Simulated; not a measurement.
# Magnetic state of Ta/1 ML Cr on Ta(110), 2 substrate layers from several starts

Does Ta/1 ML Cr on Ta(110), 2 substrate layers prefer parallel or opposed moments?

Main program and level: unnamed code; PBE; plane-wave spin-polarised DFT, collinear, PAW, relaxation of atoms; PAW set soft_1.

Report form: the programs' logs are mostly left out.

## (1) Starting point

The cell holds 4 atoms: 3 Ta and 1 Cr. Its edges and angles: a = 2.860 Å, b = 2.860 Å, c = 20.633 Å, α = 90.0°, β = 90.0°, γ = 109.5°. pseudomorphic film on the measured substrate lattice, hard-sphere layer spacings, unrelaxed, 14 A of vacuum. Vacuum lies along c.

As a file:

```cif
data_structure
_symmetry_space_group_name_H-M 'P 1'
_symmetry_Int_Tables_number 1
_cell_length_a 2.8601
_cell_length_b 2.8601
_cell_length_c 20.6330
_cell_angle_alpha 90.000
_cell_angle_beta 90.000
_cell_angle_gamma 109.471
_cell_volume 159.13
loop_
_atom_site_label
_atom_site_type_symbol
_atom_site_fract_x
_atom_site_fract_y
_atom_site_fract_z
_atom_site_occupancy
Ta1 Ta 0.00000 0.00000 0.33926 1
Ta2 Ta 0.50000 0.50000 0.45244 1
Cr3 Cr 0.00000 0.00000 0.55659 1
Ta4 Ta 0.50000 0.50000 0.66074 1
```

## (2) A first, coarse relaxation

The free atoms are relaxed at fixed cell.

Input file input.yaml:

```yaml
crystal:
  lattice:
    - [1.65128, -2.335263, 0.0]
    - [1.65128, 2.335263, 0.0]
    - [0.0, 0.0, 20.633005]
  atoms:
    - { symbol: Ta, position: [0.0, 0.0, 0.339262] }
    - { symbol: Ta, position: [0.5, 0.5, 0.452443] }
    - { symbol: Cr, position: [0.0, 0.0, 0.55659], spin: 2.5 }
    - { symbol: Ta, position: [0.5, 0.5, 0.660738] }
magnetization:
  spin_polarized: true
kpoints:
  mp_grid: { grid: [8, 8, 1] }
hamiltonian:
  xc: pbe
  pseudopotentials: { kind: paw, paw: { folder: soft_1 } }
scf:
  occupations: { method: fermi_dirac, width: 0.1 }
  lower_state_search: "off"
relax:
  adjacent_minimum: "off"
  f_tol: 0.05
  max_steps: 40
```

The run is started by

```bash
$ dft run input.yaml --threads 4 --pin off --max-ram 8192MiB --backend cpu --events-out ev --progress --plain --runs-dir out
```

Elapsed: 25 s, on 4 threads of Arm Neoverse V2, shared host; peak memory 0.53 GiB.

Relaxation path:

```csv
step,energy less that of the first step (eV),largest force component (eV/Å)
1,0.0000,1.2600
2,-0.2231,0.3565
3,-0.2224,0.6426
4,-0.2487,0.0430
```

Relaxation step 3 was tried and not accepted.

Forces are held to the 4 operations that the run works with; a distortion that breaks them can't arise in this run.

The atoms that moved most (Å):

```csv
atom,dx,dy,dz,length
Ta4,0.000,0.000,-0.265,0.265
Ta1,0.000,0.000,0.170,0.170
Ta2,0.000,0.000,0.096,0.096
```

Final coordinates:

```cif
data_structure
_symmetry_space_group_name_H-M 'P 1'
_symmetry_Int_Tables_number 1
_cell_length_a 2.8601
_cell_length_b 2.8601
_cell_length_c 20.6330
_cell_angle_alpha 90.000
_cell_angle_beta 90.000
_cell_angle_gamma 109.471
_cell_volume 159.13
loop_
_atom_site_label
_atom_site_type_symbol
_atom_site_fract_x
_atom_site_fract_y
_atom_site_fract_z
_atom_site_occupancy
Ta1 Ta 0.00000 0.00000 0.34750 1
Ta2 Ta 0.50000 0.50000 0.45709 1
Cr3 Cr 0.00000 0.00000 0.55656 1
Ta4 Ta 0.50000 0.50000 0.64788 1
```

The relaxation ends 62 meV an atom lower, with a largest force component of 0.043 eV/Å.

## (3) Relaxation

The relaxation goes on from the geometry reached so far.

input.yaml, the sections that differ from step 2:

```yaml
crystal:
  lattice:
    - [1.65128, -2.335263, 0.0]
    - [1.65128, 2.335263, 0.0]
    - [0.0, 0.0, 20.633005]
  atoms:
    - { symbol: Ta, position: [0.0, 0.0, 0.34750373] }
    - { symbol: Ta, position: [0.5, 0.5, 0.45708681] }
    - { symbol: Cr, position: [0.0, 0.0, 0.55655832], spin: 2.5 }
    - { symbol: Ta, position: [0.5, 0.5, 0.64788415] }
kpoints:
  mp_grid: { grid: [12, 12, 1] }
relax:
  adjacent_minimum: "off"
  f_tol: 0.01
  max_steps: 60
# magnetization, hamiltonian, scf: as in step 2
```

It took 37 s on 4 threads; peak memory 0.66 GiB.

Step by step:

```csv
step,energy less that of the first step (eV),largest force component (eV/Å)
1,0.0000,0.0467
2,0.0004,0.1045
3,-0.0004,0.0058
```

Relaxation step 2 was tried and not accepted.

The run keeps the 4 symmetry operations that it works with, so distortions that break them were not tested.

Final coordinates:

```xyz
4
Lattice="1.6513 -2.3353 0.0000 1.6513 2.3353 0.0000 0.0000 0.0000 20.6330" Properties=species:S:1:pos:R:3
Ta    0.0000    0.0000    7.1800
Ta    1.6513    0.0000    9.4342
Cr    0.0000    0.0000   11.4787
Ta    1.6513    0.0000   13.3596
```

First to last step the energy falls by 0.000 eV; the largest move, 0.010 Å, is that of Ta1.

## (4) Start 1: ferro +

A self-consistent run from these starting moments shows which magnetic state they lead to.

All moments start parallel, the simplest order.

input.yaml, the sections that differ from step 3:

```yaml
crystal:
  lattice:
    - [1.65128, -2.335263, 0.0]
    - [1.65128, 2.335263, 0.0]
    - [0.0, 0.0, 20.633005]
  atoms:
    - { symbol: Ta, position: [0.0, 0.0, 0.34798505] }
    - { symbol: Ta, position: [0.5, 0.5, 0.45723688] }
    - { symbol: Cr, position: [0.0, 0.0, 0.55632589], spin: 2.5 }
    - { symbol: Ta, position: [0.5, 0.5, 0.64748519] }
scf:
  occupations: { method: fermi_dirac, width: 0.1 }
checkpoint:
  write: ground.run
  compress: false
  write_wavefunctions: false
  write_every: 100000
# magnetization, kpoints, hamiltonian: as in step 3
# relax: removed
```

It took 15 s on 4 threads; peak memory 0.62 GiB; 59 s of CPU time.

The site moment vanishes on all atoms.

The run ends non-magnetic by the rule used here (no moment over 0.15 μB; the largest is 0.000).

## (5) Run 2 (antiferro q=(1/2,1/2,0) +−)

Wavevectors q are in fractions of the reciprocal vectors of the first cell as typed.

Opposed moments come next; the k mesh has the same density, so that energies compare.

This order needs a doubled cell of 8 atoms.

input.yaml, the sections that differ from step 4:

```yaml
crystal:
  lattice:
    - [3.30256, -4.670526, 0.0]
    - [3.30256, 0.0, 0.0]
    - [0.0, 0.0, 20.633005]
  atoms:
    - { symbol: Ta, position: [0.0, 0.0, 0.34798505] }
    - { symbol: Ta, position: [0.5, 0.0, 0.34798505] }
    - { symbol: Ta, position: [0.0, 0.5, 0.45723688] }
    - { symbol: Ta, position: [0.5, 0.5, 0.45723688] }
    - { symbol: Cr, position: [0.0, 0.0, 0.55632589], spin: 2.5 }
    - { symbol: Cr, position: [0.5, 0.0, 0.55632589], spin: -2.5 }
    - { symbol: Ta, position: [0.0, 0.5, 0.64748519] }
    - { symbol: Ta, position: [0.5, 0.5, 0.64748519] }
kpoints:
  mp_grid: { grid: [6, 12, 1] }
# magnetization, hamiltonian, scf, checkpoint: as in step 4
```

It took 79 s on 4 threads; peak memory 1.4 GiB.

The site moment vanishes on all atoms.

The run ends non-magnetic by the rule used here (no moment over 0.15 μB; the largest is 0.000).

## (6) Summary of results

| Quantity | Value |
| --- | --- |
| lowest state found | non-magnetic |
| starts that kept a moment | 0 of 2 |

None of the 2 starts keeps a moment, so these runs find no magnetism at this level; orders in larger cells may still exist. The runs' energies spread over under 0.001 meV an atom.

Caveats: Only free energies at a smearing of 0.1 eV are compared; with states at the Fermi level the differences shift at zero width. Only 1 distinct end states were reached, which is no proof of the ground state: further patterns and wavevectors are not in the ranking.

[Logs and program files are shortened in this print: banners, set-up blocks, solver, clock and traceback lines can be left out without a mark of their own.]

[Logs are printed without paths, hosts, clocks, repeated set-up lines and the standing remarks that a program may print on its own settings, such as how far it seeks lower states.]

[Hosts, paths, dates, database ids (printed as entryN), source tags and the programs' standing remarks are cut or masked in the printed files.]

[Where a cell is said to come from a database of computed structures, the database is the Materials Project.]
